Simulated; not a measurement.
# Al(110) / 1 layer Rh(110) / Al(110): resistance against film thickness, part 2 of 2

Wanted: interface resistance and thickness dependence for Al(110) / 1 layer Rh(110) / Al(110).

unnamed code; plane-wave DFT, PBE, PAW files; ballistic transport by layer matching (Landauer), zero bias; PAW set soft_1 (the session's first sound run).

So far. Step 5 (With 7 layers, k-mesh 13×9×1, film layers 7): The conductance of the junction is 4.7e14 S/m², 9.9 % under the 5.2e14 S/m² of the last finished run, no more than the error estimates, leads' steps apart, of 8.6 and 8.1 % together. The estimate from the leads' steps, 11 %, is larger still.

## (6) With 9 layers, k-mesh 13×9×1, film layers 9

The stack now holds 9 film layers; the k-mesh follows the cell, and the energies span -0.27 to 0.27 eV.

System of this step: Al(110) / 9 layers Rh(110) / Al(110). The cell holds 22 atoms: 13 Al and 9 Rh. Cell: a = 2.862 Å, b = 4.048 Å, c = 29.287 Å, α = 90.0°, β = 90.0°, γ = 90.0°. It derives from Al and Rh. Regions: lead, 13 atoms (13 Al); films, 9 atoms (9 Rh). The structure is stacked along c, and the current runs across the ab planes.

The input, input.yaml:

```yaml
crystal:
  lattice:
    - [2.862347037, 0.0, 0.0]
    - [0.0, 4.04797, 0.0]
    - [0.0, 0.0, 29.2868525423]
  atoms:
    - { symbol: Al, position: [0.0, 0.0, 0.0244337202] }
    - { symbol: Al, position: [0.5, 0.5, 0.0733011605] }
    - { symbol: Al, position: [0.0, 0.0, 0.1221686008] }
    - { symbol: Al, position: [0.5, 0.5, 0.1710360411] }
    - { symbol: Al, position: [0.0, 0.0, 0.2199034814] }
    - { symbol: Al, position: [0.5, 0.5, 0.2687709217] }
    - { symbol: Rh, position: [0.0, 0.0, 0.3134670461] }
    - { symbol: Rh, position: [0.5, 0.5, 0.3539918545] }
    - { symbol: Rh, position: [0.0, 0.0, 0.394516663] }
    - { symbol: Rh, position: [0.5, 0.5, 0.4350414714] }
    - { symbol: Rh, position: [0.0, 0.0, 0.4755662798] }
    - { symbol: Rh, position: [0.5, 0.5, 0.5160910883] }
    - { symbol: Rh, position: [0.0, 0.0, 0.5566158967] }
    - { symbol: Rh, position: [0.5, 0.5, 0.5971407052] }
    - { symbol: Rh, position: [0.0, 0.0, 0.6376655136] }
    - { symbol: Al, position: [0.5, 0.5, 0.682361638] }
    - { symbol: Al, position: [0.0, 0.0, 0.7312290783] }
    - { symbol: Al, position: [0.5, 0.5, 0.7800965186] }
    - { symbol: Al, position: [0.0, 0.0, 0.8289639589] }
    - { symbol: Al, position: [0.5, 0.5, 0.8778313992] }
    - { symbol: Al, position: [0.0, 0.0, 0.9266988395] }
    - { symbol: Al, position: [0.5, 0.5, 0.9755662798] }
kpoints:
  mp_grid: { grid: [13, 9, 1] }
hamiltonian:
  xc: pbe
  pseudopotentials: { kind: paw, paw: { folder: soft_1 } }
scf:
  occupations: { method: fermi_dirac, width: 0.1 }
output:
  transmission:
    leads: [[0, 1]]
    kmesh: [26, 18]
    e_range: [-0.27, 0.27]
    de: 0.036
  write_potential: true
  write_density: true
  volumetric_format: npy
```

On the command line:

```sh
$ dft run input.yaml --threads 4 --pin off --max-ram 8192MiB --backend cpu --events-out ev --progress --plain --runs-dir out
```

Run time: 5.4 min. Hardware: 4 threads of Intel Xeon Platinum 8488C (Sapphire Rapids), shared host; peak memory 1.7 GiB; 19 min of CPU time.

Numbers from this step:

```yaml
free_energy: -64613.3046 eV
energy_at_zero_smearing: -64613.0122 eV
fermi_energy: 13.12 eV
step_of_the_lead_s_potential: 8.9 meV
estimated_errors_of_the_lead_s_conductance: 0, 7, 0 % (band edges, k-mesh, distance from neutral)
lead_conductance_per_cell: 2.174 G₀
conductance_of_the_junction: 4.51e14 S/m²
junction_conductance_per_cell: 0.6742 G₀
estimated_errors_of_the_junction_s_conductance: 0.1, 0.1, 9.7, 12.5, 0.4 % (energy step, band edges, k-mesh, leads' steps, distance from neutral)
area_resistance_that_the_stack_adds_contact_term_taken_off_spin_by_spin: 1.530 fΩ m²
```

Per spin. Table of transmission, zone mean by energy, zero at the Fermi level:

| energy (eV) | transmission, zone mean |
| --- | --- |
| -0.270 | 0.688 |
| -0.234 | 0.657 |
| -0.198 | 0.646 |
| -0.162 | 0.644 |
| -0.126 | 0.635 |
| -0.090 | 0.673 |
| -0.054 | 0.678 |
| -0.018 | 0.644 |
| 0.018 | 0.682 |
| 0.054 | 0.701 |
| 0.090 | 0.697 |
| 0.126 | 0.742 |
| 0.162 | 0.713 |
| 0.198 | 0.721 |
| 0.234 | 0.780 |
| 0.270 | 0.778 |

The conductance of the junction is 4.5e14 S/m², 3.2 % under the 4.7e14 S/m² of the last finished run, within the error estimates, leads' steps apart, of 8.1 and 9.7 %. The estimate from the leads' steps, 12 %, is larger still.

## (7) Cost and result by level

Times are for 4 threads of Intel Xeon Platinum 8488C (Sapphire Rapids), shared host. The runs compared:

| no. | film layers | area resistance that the stack adds (contact term taken off, spin by spin) (fΩ m²) | conductance of the junction (S/m²) | time | memory (GiB) |
| --- | --- | --- | --- | --- | --- |
| 1 | 1 | 0.6590 | 7.43e14 | 3.4 min | 0.93 |
| 2 | 3 | 1.437 | 4.71e14 | 2 min | 1.2 |
| 3 | 5 | 1.247 | 5.17e14 | 2.5 min | 1.2 |
| 4 | 7 | 1.458 | 4.66e14 | 4 min | 1.4 |
| 5 | 9 | 1.530 | 4.51e14 | 5.4 min | 1.7 |

## (8) With 3 layers

A repeat with a changed input, to see how far the result depends on it.

This step: plane-wave DFT, PBE, PAW files; ballistic transport by layer matching (Landauer), zero bias; changed: basis.ecutrho_ratio = 4, hamiltonian.dispersion = "d4", total_charge = -1; PAW set soft_1.

System of this step: Al(110) / 3 layers Rh(110) / Al(110). The cell holds 16 atoms: 13 Al and 3 Rh. Cell: a = 2.862 Å, b = 4.048 Å, c = 22.166 Å, α = 90.0°, β = 90.0°, γ = 90.0°. It derives from Al and Rh. Regions: lead, 13 atoms (13 Al); films, 3 atoms (3 Rh). The structure is stacked along c, and the current runs across the ab planes. The cell carries charge −1.

The input, input.yaml:

```yaml
crystal:
  lattice:
    - [2.862347037, 0.0, 0.0]
    - [0.0, 4.04797, 0.0]
    - [0.0, 0.0, 22.1657880079]
  atoms:
    - { symbol: Al, position: [0.0, 0.0, 0.0322833891] }
    - { symbol: Al, position: [0.5, 0.5, 0.0968501673] }
    - { symbol: Al, position: [0.0, 0.0, 0.1614169456] }
    - { symbol: Al, position: [0.5, 0.5, 0.2259837238] }
    - { symbol: Al, position: [0.0, 0.0, 0.290550502] }
    - { symbol: Al, position: [0.5, 0.5, 0.3551172802] }
    - { symbol: Rh, position: [0.0, 0.0, 0.4141726499] }
    - { symbol: Rh, position: [0.5, 0.5, 0.4677166109] }
    - { symbol: Rh, position: [0.0, 0.0, 0.5212605719] }
    - { symbol: Al, position: [0.5, 0.5, 0.5803159415] }
    - { symbol: Al, position: [0.0, 0.0, 0.6448827198] }
    - { symbol: Al, position: [0.5, 0.5, 0.709449498] }
    - { symbol: Al, position: [0.0, 0.0, 0.7740162762] }
    - { symbol: Al, position: [0.5, 0.5, 0.8385830544] }
    - { symbol: Al, position: [0.0, 0.0, 0.9031498327] }
    - { symbol: Al, position: [0.5, 0.5, 0.9677166109] }
kpoints:
  mp_grid: { grid: [13, 9, 2] }
hamiltonian:
  xc: pbe
  dispersion: d4
  pseudopotentials: { kind: paw, paw: { folder: soft_1 } }
scf:
  occupations: { method: fermi_dirac, width: 0.1 }
output:
  transmission:
    leads: [[0, 1]]
    kmesh: [26, 18]
    e_range: [-0.27, 0.27]
    de: 0.036
  write_potential: true
  write_density: true
  volumetric_format: npy
basis:
  ecutrho_ratio: 4
total_charge: -1
```

It took 8.5 min on 4 threads; peak memory 3.9 GiB.

This step gave:

```
free energy                                                                : -26194.8700 eV
energy at zero smearing                                                    : -26194.7263 eV
Fermi energy                                                               : 10.25 eV
step of the lead's potential                                               : 10.4 meV
ballistic conductance of the lead                                          : 1.52e15 S/m²
estimated errors of the lead's conductance                                 : 0, 6.5, 0.3 % (band edges, k-mesh, distance from neutral)
lead conductance per cell                                                  : 2.276 G₀
conductance of the junction                                                : 4.78e14 S/m²
junction conductance per cell                                              : 0.7147 G₀
estimated errors of the junction's conductance                             : 0, 0, 7.2, 6.7, 0.1 % (energy step, band edges, k-mesh, leads' steps, distance from neutral)
area resistance that the stack adds (contact term taken off, spin by spin) : 1.435 fΩ m²
```

Per spin. Transmission, zone mean against energy, zero at the Fermi level:

| energy (eV) | transmission, zone mean |
| --- | --- |
| -0.270 | 0.678 |
| -0.234 | 0.701 |
| -0.198 | 0.690 |
| -0.162 | 0.690 |
| -0.126 | 0.703 |
| -0.090 | 0.708 |
| -0.054 | 0.718 |
| -0.018 | 0.706 |
| 0.018 | 0.700 |
| 0.054 | 0.734 |
| 0.090 | 0.761 |
| 0.126 | 0.776 |
| 0.162 | 0.777 |
| 0.198 | 0.809 |
| 0.234 | 0.837 |
| 0.270 | 0.824 |

With the changed settings the conductance of the junction moves by 1.5 % from the earlier run's 4.7e14 S/m².

## (9) Results

```yaml
area_resistance_1_layer: 0.659 fΩ m²
area_resistance_3_layers: 1.44 fΩ m²
area_resistance_5_layers: 1.25 fΩ m²
area_resistance_7_layers: 1.46 fΩ m²
area_resistance_9_layers: 1.53 fΩ m²
```

What this shows: The stack adds 0.66 fΩ m² with 1 layer and 1.5 fΩ m² with 9. From 3 layers on no step exceeds the two runs' error estimates together, as expected where only the two interfaces scatter; half the mean, 0.71 fΩ m², is a rough coherent figure for one interface. Atoms sit on ideal sites and aren't relaxed. The program's error estimates for the conductances, leads' steps apart, run from 6.1 to 9.7 %. Rh(110) is stretched by 6.4 % in plane to fit Al(110).

[Logs are printed without paths, hosts, clocks, repeated set-up lines and the standing remarks that a program may print on its own settings, such as how far it seeks lower states.]

[Hosts, paths, dates, database ids (printed as entryN), source tags and the programs' standing remarks are cut or masked in the printed files.]
